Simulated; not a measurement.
# Photoemission of amorphous In2O3, part 6 of 7

How wide do site differences make the core lines of amorphous In2O3? Spin–orbit coupling is left out of the bands throughout.

DFT, LDA, plane-wave PAW, scalar-relativistic; PAW set soft_1.

So far. Step 5 (Dynamics at 300 K): Beyond half the shortest lattice vector, 3.8 Å, g(r) counts periodic images.

## Step 7: Valence states

The base run gives the projected DOS, from which the spectra are built.

input.yaml reads:

```yaml
crystal:
  lattice:
    - [7.5607904869, 0.0, 0.0]
    - [0.0, 7.5607904869, 0.0]
    - [0.0, 0.0, 7.5607904869]
  atoms:
    - { symbol: In, position: [0.8614946031, 0.974344995, 0.6261321123] }
    - { symbol: In, position: [0.583052193, 0.3292370737, 0.4015286264] }
    - { symbol: In, position: [0.3376187485, 1.0754493465, 0.6535302539] }
    - { symbol: In, position: [0.8511040872, 0.650761995, 0.2429299565] }
    - { symbol: In, position: [1.0877111479, 1.2562032947, 0.3380758333] }
    - { symbol: In, position: [0.1942538714, 0.6051331401, 0.5440357035] }
    - { symbol: In, position: [0.505723644, 0.7110424604, -0.0987863716] }
    - { symbol: In, position: [1.1491033386, 0.9649947658, 1.0551680633] }
    - { symbol: In, position: [0.4661448327, 0.8472845232, 0.3672122547] }
    - { symbol: In, position: [0.8665673455, 0.5638562097, 0.7718701631] }
    - { symbol: In, position: [0.3165212589, 0.408458112, 0.9564670339] }
    - { symbol: In, position: [0.672593437, 0.0810158086, 0.0336054215] }
    - { symbol: O, position: [0.5968503981, 0.6068631549, 0.3403358796] }
    - { symbol: O, position: [0.9322734872, 0.2378591861, 0.573327181] }
    - { symbol: O, position: [0.0932825122, 0.5349176901, 0.2959098303] }
    - { symbol: O, position: [0.5986185512, 1.0520764383, 0.4939036416] }
    - { symbol: O, position: [0.1228792778, 0.4999824418, -0.2163527979] }
    - { symbol: O, position: [0.4306966508, 0.9022420955, 0.0961892084] }
    - { symbol: O, position: [0.7871834072, 0.3572768097, 0.5970159624] }
    - { symbol: O, position: [0.7032749042, -0.1010779699, 0.8332052443] }
    - { symbol: O, position: [0.9178245041, 0.7198732, 0.5470905622] }
    - { symbol: O, position: [0.9011109797, 0.907383013, 0.1568469516] }
    - { symbol: O, position: [0.3925249518, 0.7717098878, -0.3671129658] }
    - { symbol: O, position: [0.4735892219, 1.1998811166, -0.1368013755] }
    - { symbol: O, position: [0.3255947408, 0.3369833573, 0.5024718419] }
    - { symbol: O, position: [0.7334447144, 0.5698692739, -0.0038438655] }
    - { symbol: O, position: [1.1573450642, 0.2331050775, 0.0827299487] }
    - { symbol: O, position: [0.1080312542, 0.9815926791, 0.7838041755] }
    - { symbol: O, position: [0.2122448231, 0.9978249409, 0.3962748657] }
    - { symbol: O, position: [0.7639706305, 1.2612027021, 0.2109208288] }
kpoints:
  mp_grid: { grid: [2, 2, 2] }
scf:
  occupations: { method: fermi_dirac, width: 0.03 }
  n_extra_bands: 23
hamiltonian:
  xc: lda
  pseudopotentials: { kind: paw, paw: { folder: soft_1 }, xc_functional: pbe }
output:
  forces: true
  stress: true
  dos:
    projected:
      site_lists:
        In: [0, 1, 2, 3, 4, 5, 6, 7, 8, 9, 10, 11]
        O: [12, 13, 14, 15, 16, 17, 18, 19, 20, 21, 22, 23, 24, 25, 26, 27, 28, 29]
    de: 0.05
    e_range: [-30, 12]
    method: { smearing: { sigma: 0.15, scheme: gaussian } }
  write_density: true
  write_potential: true
  elf: true
  volumetric_format: npy
```

Command:

```bash
dft run input.yaml --threads 8 --pin off --max-ram 23552MiB --backend cpu --events-out ev --progress --plain --runs-dir out
```

Numbers of over 12 decimals in the logs are rounded to 6 here.

The log of the run:

```text
[...]
Crystal: 30 atoms, lattice volume = 432.217 Å³
Basis set: ecut = 420 eV, 8385 PW (Γ)
Bands: 155, of which v1, the nominal top of the filled ones, is band 132 counted from 1 (131 counted from 0)
Symmetry: 1 space group operations
[...]
k-points: 8
[...]
SCF iter   1: F=—  HF=-75481.352593 eV  |F-HF|=—  |Δ(HF+E_count)|=         —  Δρ=8.71e-2  dr2=5.53e1  ethr=3.10e-3  ⟨swp⟩=6.0  Hψ=4540  notcnv=0
[...]
SCF iter  14: F=-75472.853531 eV  HF=-75472.853532 eV  |F-HF|=6.20e-8  |Δ(HF+E_count)|=   4.61e-8  Δρ=4.63e-6  dr2=8.80e-8  ethr=3.79e-11  ⟨swp⟩=16.6  Hψ=9237  notcnv=0
SCF 1 converged in 14 iterations: F = -75472.853531 eV  dr2 = 8.80e-8
[...]
SCF converged after 14 iterations
Free energy (F): -75472.853531 eV
[...]
Internal energy: -75472.853531 eV  (E = F + TS)
E sigma→0 (E₀):  -75472.853531 eV
Entropy (-TS):   -0.000000 eV (-0.000 meV/atom)
Fermi energy:    8.507003 eV
[...]
--- Forces (eV/Å), atoms counted from 1 ---
  atom   1  In    -0.01540746     0.00572055     0.02823510
  atom   2  In     0.02244964    -0.00417757    -0.00901985
  atom   3  In     0.00502771    -0.01587014     0.01009319
  atom   4  In     0.00629965     0.00357752    -0.00768268
  atom   5  In     0.00358250    -0.00884356    -0.01435313
  atom   6  In    -0.00456336     0.01134591     0.02378472
  atom   7  In    -0.00644660    -0.03355273     0.00303340
  atom   8  In    -0.01143990     0.01435912     0.00540392
  atom   9  In     0.00736717     0.01478794     0.00608034
  atom  10  In    -0.01779006    -0.00552516    -0.00991860
  atom  11  In     0.02688751     0.00792134    -0.00202404
  atom  12  In     0.01110235     0.01557769     0.00674095
  atom  13  O      0.01215408    -0.01171293     0.00083263
  atom  14  O      0.01144057     0.02314609    -0.02527331
  atom  15  O     -0.01862367    -0.00044227     0.01767129
  atom  16  O     -0.01984161     0.00055525     0.00141080
  atom  17  O      0.00186193     0.02042946    -0.03136322
  atom  18  O      0.00213853    -0.00082202     0.00372331
  atom  19  O      0.02230716     0.02296287     0.02225016
  atom  20  O     -0.00552446    -0.00567201    -0.00173188
  atom  21  O      0.01408516    -0.02980263    -0.00422174
  atom  22  O      0.00734544    -0.00044138     0.01479384
  atom  23  O     -0.01062319    -0.01169716    -0.03600127
  atom  24  O     -0.01992215    -0.00000174    -0.01655003
  atom  25  O      0.00849583     0.00490946    -0.01549801
  atom  26  O     -0.00785638    -0.00218129     0.02693252
  atom  27  O     -0.00874682    -0.02114617     0.04584715
  atom  28  O     -0.00794755    -0.00053288    -0.01846774
  atom  29  O      0.01004717     0.00801413    -0.00169866
  atom  30  O     -0.01778766    -0.00101461    -0.02301171
  max |Σ_I F_I| component: 1.29e-4 eV/Å
--- Stress (GPa, compression-positive) ---
       -5.966685       1.200310      -4.076266
        1.200310      -1.751320       0.901715
       -4.076266       0.901715      -1.290649
  P = ⅓ Tr σ = -3.0029 GPa (-30.029 kbar)
--- Band table (eV; the first three rows and the last of 8) ---
  k-point 0: bands = [... 128 lower, 7.0313, 7.1200, 7.1808, 7.3260, 9.0551, 10.3396, 10.6873, 10.8757, ... 19 higher]
  k-point 1: bands = [... 128 lower, 7.0131, 7.0339, 7.3040, 7.8596, 9.1630, 10.0745, 10.5291, 10.9000, ... 19 higher]
  k-point 2: bands = [... 128 lower, 7.1206, 7.1382, 7.1602, 7.8990, 8.9171, 10.1162, 10.5378, 10.9931, ... 19 higher]
  k-point 7: bands = [... 128 lower, 7.0458, 7.0891, 7.3284, 8.0838, 9.9840, 10.2399, 10.3302, 10.7440, ... 19 higher]
```

Run time: 5.8 s. Hardware: 8 threads of INTEL XEON PLATINUM 8581C at 2.10GHz (Emerald Rapids), shared host; peak memory 2.4 GiB.

A gap read on the k-mesh alone can miss the band edges.

This step gave:

| Property | Result |
| --- | --- |
| pressure | -3.003 GPa |
| gap on the k-mesh | 0.8333 eV |
| zero of energy | valence-band maximum |
| share of occupied states in no projected shell | 0.0031 of the occupied states in the window |

The DOS has structure finer than the step of the table below, so its rows give means over 2 eV, whole bins alone (the curve runs from -24.5 to 6.55 eV). Peaks (eV: height): total -18.0: 27.8, -13.4: 141, -1.5: 27.8; O 2p -13.6: 3.17, -7.7: 4.97, -1.4: 26.2, 3.9: 3.48; In 4d -13.4: 137; In 5p -18.0: 3.51, 4.7: 3.89, 5.8: 6.18, 6.3: 6.00; In 5s -6.1: 3.27, 2.8: 2.58, 4.2: 3.70, 5.7: 1.91.

The DOS by E, zero at the valence-band maximum; means over each step; values in states/eV/cell:

```csv
E (eV),total,O 2p,In 4d,In 5p,In 5s,O 2s
-22,1.000,0.107,0.0141,0.0908,0.0208,0.765
-20,0,0,0,0,0,0
-18,14.7,0.0600,1.79,1.76,0.626,10.4
-16,2.29,0.0985,0.321,0.222,0.0452,1.60
-14,46.4,0.939,44.9,0.177,0.0738,0.297
-12,13.6,0.190,11.7,0.241,0.0885,1.36
-10,0,0,0,0,0,0
-8,1.39,0.989,0.0425,0.106,0.190,0.0566
-6,9.79,6.11,0.219,0.686,2.41,0.327
-4,15.7,11.8,0.326,2.25,0.858,0.372
-2,24.1,21.6,0.502,1.29,0.258,0.254
0,3.21,2.55,0.0392,0.256,0.256,0.0715
2,4.29,1.43,0.0228,1.04,1.18,0.508
4,8.57,2.53,0.0324,2.38,2.75,0.580
```

This run's widths, added to any smearing of the DOS itself: Gaussian 0.35 eV, Lorentzian 0.05 eV plus 0.03 an eV of depth. Intensity against binding energy, zero at the valence-band maximum; values in % of the maximum within 13 eV:

```csv
binding energy (eV),21.2 eV,60 eV,1486.7 eV,5414.7 eV
-1,0.624,0.165,0.0965,0.110
0,7.82,1.20,0.508,1.18
1,70.1,9.86,1.37,1.36
2,87.7,12.7,2.25,2.49
3,72.5,10.5,2.26,3.13
4,49.9,7.32,1.97,3.37
5,27.4,4.33,1.70,3.75
6,27.8,4.51,2.08,5.25
7,13.7,2.47,1.18,2.44
8,4.27,1.21,0.783,1.02
9,0.583,0.940,0.893,0.942
10,0.307,1.53,1.52,1.55
11,0.200,3.39,3.40,3.45
12,-,19.8,20.2,20.5
13,-,104,104,104
14,-,52.0,51.7,51.5
15,-,5.97,6.07,6.18
16,-,3.42,3.96,4.53
17,-,5.55,8.08,10.5
18,-,6.81,10.4,14.2
19,-,1.42,2.03,2.70
20,-,0.588,0.740,0.906
21,-,0.395,0.480,0.575
22,-,0.459,0.632,0.830
23,-,0.386,0.538,0.712
24,-,0.190,0.225,0.266
```

Maxima picked by a test of local sharpness, so broad peaks and shoulders can be missing; peaks within 0.45 eV of a curve's cut are left out. Valence peaks, by row:

```csv
photon energy (eV),binding energy (eV),height (% of the maximum within 13 eV),main shell,its share (%)
21.2,7.627,9.533,O 2p,98.44
21.2,5.677,29.44,O 2p,98.34
21.2,2.727,77.34,O 2p,98.47
21.2,1.477,100,O 2p,99.61
21.2,0.1268,9.357,O 2p,95.92
60,17.73,7.569,In 4d,60.32
60,13.38,142.7,In 4d,99.25
60,5.727,4.73,O 2p,81.04
60,1.527,14.29,O 2p,92.16
1487,17.73,11.45,O 2s,56.22
1487,13.38,142.1,In 4d,99.55
5415,17.78,15.37,O 2s,59.35
5415,13.38,141.6,In 4d,99.23
5415,5.877,5.338,In 5s,72.1
```

Shapes are the site's partial DOS without matrix elements, which overweights lines from ligand s bands. The intensity by emission energy less the core level's binding energy, zero at the valence-band maximum; read off at these points; values in % of the unpolarised maximum:

```csv
emission energy less the core level's binding energy (eV),O K,"O K, E along x","O K, E along y","O K, E along z"
-24.0,0.0962,0.142,0.0994,0.0472
-23.0,0.348,0.614,0.366,0.0635
-22.0,0.374,0.656,0.393,0.0725
-21.0,0.125,0.173,0.128,0.0737
-20.0,0.112,0.131,0.113,0.0924
-19.0,0.156,0.163,0.151,0.154
-18.0,0.409,0.403,0.354,0.470
-17.0,0.460,0.565,0.514,0.302
-16.0,0.786,0.918,1.09,0.346
-15.0,0.549,0.571,0.571,0.504
-14.0,3.30,3.35,3.23,3.31
-13.0,3.88,3.92,3.86,3.86
-12.0,1.09,1.16,1.09,1.03
-11.0,0.508,0.527,0.508,0.488
-10.0,0.576,0.606,0.581,0.541
-9.0,0.948,1.05,0.977,0.819
-8.0,4.65,6.32,5.32,2.33
-7.0,14.4,14.6,14.7,13.9
-6.0,28.2,28.4,26.6,29.6
-5.0,28.5,27.4,27.8,30.5
-4.0,50.2,48.8,49.4,52.5
-3.0,73.1,80.0,71.2,68.1
-2.0,88.7,92.1,83.8,90.3
-1.6,99.1,90.6,104,102
-1.5,99.8,89.4,105,105
-1.4,98.9,86.7,103,107
-1.0,71.2,53.5,79.2,80.8
0.0,9.11,8.46,10.4,8.47
1.0,1.29,1.18,1.35,1.33
```

Sums over each group's atoms; left-over states aren't shared out by site. Site centres, by row:

```csv
group,element,shell,occupied states,centre of occupied part (eV),centre up to the window's top (eV)
In,In,5s,9.503,-7.276,-1.364
In,In,5p,14.07,-8.387,-1.833
In,In,4d,119.7,-13.23,-13.21
O,O,2s,31.01,-16.39,-14.58
O,O,2p,88.73,-3.451,-2.654
```

Shapes are the site's partial DOS without matrix elements, which overweights lines from ligand s bands. Emission peaks, by row:

```csv
line,energy (eV),height (%)
O K,-13.53,6.689
O K,-7.627,10.17
O K,-5.677,29.97
O K,-2.677,78.08
O K,-1.477,100
O K,-0.1768,11.18
"O K, E along x",-13.53,6.73
"O K, E along x",-7.627,14.23
"O K, E along x",-5.927,28.74
"O K, E along x",-2.777,82.83
"O K, E along x",-1.927,92.77
"O K, E along x",-0.1268,10.12
"O K, E along y",-13.53,6.681
"O K, E along y",-7.627,11.87
"O K, E along y",-5.627,31.11
"O K, E along y",-2.727,77.7
"O K, E along y",-1.527,105.6
"O K, E along y",-0.1768,12.57
"O K, E along z",-13.53,6.656
"O K, E along z",-5.677,31
"O K, E along z",-1.327,107.7
```

Broadened DOS, unweighted empty DOS against E, zero at the valence-band maximum; read off at these points:

```csv
E (eV),"broadened DOS, unweighted empty DOS (states/eV/cell)"
-0.95,0
-0.75,0
-0.45,0
-0.25,1.5e-5
0.05,0.00219
0.25,0.0262
0.45,0.166
0.75,0.853
0.95,1.33
1.15,1.58
1.45,2.54
1.65,3.39
1.95,3.99
2.15,4.55
2.35,5.26
2.65,6.33
2.85,7.01
2.95,7.12
3.05,7.01
3.35,6.10
3.55,6.41
3.85,8.97
4.05,10.00
4.15,10.1
4.25,10.1
4.55,10.1
4.75,9.65
4.95,8.32
5.25,6.75
5.45,6.99
5.75,8.93
5.95,9.33
```

The spectra weight each projected shell by its atomic cross section (Dirac–Hartree–Slater) and angular factor, for unpolarised light with the analyser at 54.7° from the beam. Broadening, on top of any smearing of the DOS itself: a Gaussian of 0.35 eV and a Lorentzian of 0.05 eV plus 0.03 times the binding energy (full widths), Fermi edge at 300 K. Curves are cut 10 eV under the photon energy, above any shell that the free atom's threshold puts out of reach, or at the lower edge of the window: 11.2 eV at 21.2 eV, 24.5 eV at 60 eV, 24.5 eV at 1486.7 eV and 24.5 eV at 5414.7 eV. Dipole terms alone, which is rough above 3 keV; no background, satellites or final-state effects.

How the area divides among the shells (%):

```csv
shell,21.2 eV,60 eV,1486.7 eV,5414.7 eV
In 5s,0.0,0.1,1.1,5.0
In 5p,1.4,0.1,0.8,2.4
In 4d,0.0,79.3,89.7,82.8
O 2s,0.0,2.8,7.0,9.2
O 2p,98.6,17.7,1.4,0.5
```

The largest force component on a free atom is 0.046 eV/Å, a little over the usual target of 0.03 eV/Å.

## Step 8: Z+1 stand-in on atom 13

System of this step: In12O17F. The cell holds 30 atoms: 12 In, 1 F and 17 O. Cell: a = 7.561 Å, b = 7.561 Å, c = 7.561 Å, α = 90.0°, β = 90.0°, γ = 90.0°.

An atom with a screened core hole acts much like the next element, so total energies with that element on different sites give core-level shifts.

Edit input.yaml of step 7 so:

```diff
@@ -18,3 +18,3 @@
     - { symbol: In, position: [0.672593437, 0.0810158086, 0.0336054215] }
-    - { symbol: O, position: [0.5968503981, 0.6068631549, 0.3403358796] }
+    - { symbol: F, position: [0.5968503981, 0.6068631549, 0.3403358796] }
     - { symbol: O, position: [0.9322734872, 0.2378591861, 0.573327181] }
@@ -40,3 +40,3 @@
   occupations: { method: fermi_dirac, width: 0.03 }
-  n_extra_bands: 23
+  n_extra_bands: 25
 hamiltonian:
@@ -47,13 +47 @@
   stress: true
-  dos:
-    projected:
-      site_lists:
-        In: [0, 1, 2, 3, 4, 5, 6, 7, 8, 9, 10, 11]
-        O: [12, 13, 14, 15, 16, 17, 18, 19, 20, 21, 22, 23, 24, 25, 26, 27, 28, 29]
-    de: 0.05
-    e_range: [-30, 12]
-    method: { smearing: { sigma: 0.15, scheme: gaussian } }
-  write_density: true
-  write_potential: true
-  elf: true
-  volumetric_format: npy
```

The log of the run:

```text
[...]
Crystal: 30 atoms, lattice volume = 432.217 Å³
Basis set: ecut = 420 eV, 8385 PW (Γ)
Bands: 158, of which v1, the nominal top of the filled ones, is band 133 counted from 1 (132 counted from 0)
Symmetry: 1 space group operations
[...]
k-points: 8
[...]
SCF iter   1: F=—  HF=-75726.973118 eV  |F-HF|=—  |Δ(HF+E_count)|=         —  Δρ=1.20e-1  dr2=8.20e1  ethr=3.10e-3  ⟨swp⟩=6.0  Hψ=4672  notcnv=0
[...]
SCF iter  15: F=-75711.318122 eV  HF=-75711.318122 eV  |F-HF|=8.73e-9  |Δ(HF+E_count)|=   6.75e-9  Δρ=1.94e-6  dr2=1.59e-8  ethr=3.77e-11  ⟨swp⟩=4.0  Hψ=3850  notcnv=0
SCF 1 converged in 15 iterations: F = -75711.318122 eV  dr2 = 1.59e-8
[...]
SCF converged after 15 iterations
Free energy (F): -75711.318122 eV
[...]
Internal energy: -75711.316162 eV  (E = F + TS)
E sigma→0 (E₀):  -75711.317142 eV
Entropy (-TS):   -0.001960 eV (-0.065 meV/atom)
Fermi energy:    9.266562 eV
[...]
--- Forces (eV/Å), atoms counted from 1 ---
  atom   1  In     0.02806403     0.11096294     0.15264667
  atom   2  In    -0.04188372    -2.02745643     0.28680630
  atom   3  In    -0.04597634     0.00891662     0.19223077
  atom   4  In     1.89677537     0.40181115    -0.84122293
  atom   5  In    -0.01714504    -0.06446304    -0.14380034
  atom   6  In    -0.22392624     0.01427534     0.10543026
  atom   7  In    -0.12554816    -0.11845825    -0.08282110
  atom   8  In    -0.02362668    -0.00534153    -0.03109804
  atom   9  In    -1.02756772     1.94971346     0.11912684
  atom  10  In     0.14030906    -0.00473356     0.17047727
  atom  11  In     0.08211008     0.07867394     0.05127522
  atom  12  In    -0.08086881    -0.04620432    -0.15412779
  atom  13  F     -0.35187172    -0.37740851     0.18856116
  atom  14  O     -0.02867191     0.12899756    -0.05072067
  atom  15  O     -0.05840460    -0.01947455     0.03979904
  atom  16  O      0.00833009    -0.12516800    -0.04999450
  atom  17  O     -0.10151032     0.05192419    -0.14266313
  atom  18  O      0.17171929    -0.17639417     0.27439757
  atom  19  O     -0.16563643     0.18180800    -0.02640643
  atom  20  O     -0.01296851    -0.12388859    -0.08012044
  atom  21  O     -0.35514781    -0.22194679    -0.37059078
  atom  22  O     -0.26289660    -0.08238856     0.17557353
  atom  23  O      0.32917165    -0.18096903    -0.44995604
  atom  24  O     -0.01238789    -0.09906519    -0.09400472
  atom  25  O      0.40256891     0.29054606    -0.19829932
  atom  26  O     -0.00776304     0.03423765     0.62804756
  atom  27  O     -0.04460226    -0.03168893     0.05817894
  atom  28  O     -0.00938250    -0.02567333    -0.13979815
  atom  29  O      0.04638008     0.02705177     0.07586581
  atom  30  O     -0.10763641     0.45178775     0.33723097
  max |Σ_I F_I| component: 2.35e-5 eV/Å
--- Stress (GPa, compression-positive) ---
       -3.896475       0.891630      -4.195578
        0.891630       1.194567       0.721745
       -4.195578       0.721744      -0.851313
  P = ⅓ Tr σ = -1.1844 GPa (-11.844 kbar)
```

Wall time 4.8 s (8 threads); peak memory 2.4 GiB.

This run has no spin polarisation although its electron count is odd.

This step gave:

- free energy: -75711.3181 eV
- energy at zero smearing: -75711.3171 eV
- smearing term TS: 0.001960 eV
- Fermi energy: 9.267 eV
- pressure: -1.184 GPa

Forces of up to 2.21 eV/Å remain, so this geometry is not at rest at this level.

(Continued in part 7 of 7.)

[Logs are printed without paths, hosts, clocks, repeated set-up lines and the standing remarks that a program may print on its own settings, such as how far it seeks lower states.]

[Hosts, paths, dates, database ids (printed as entryN), source tags and the programs' standing remarks are cut or masked in the printed files.]

[Maps of the electrostatic potential energy from the program leave out the sawtooth potential of an applied field or a dipole correction, so their vacuum need not be flat; work functions include it.]
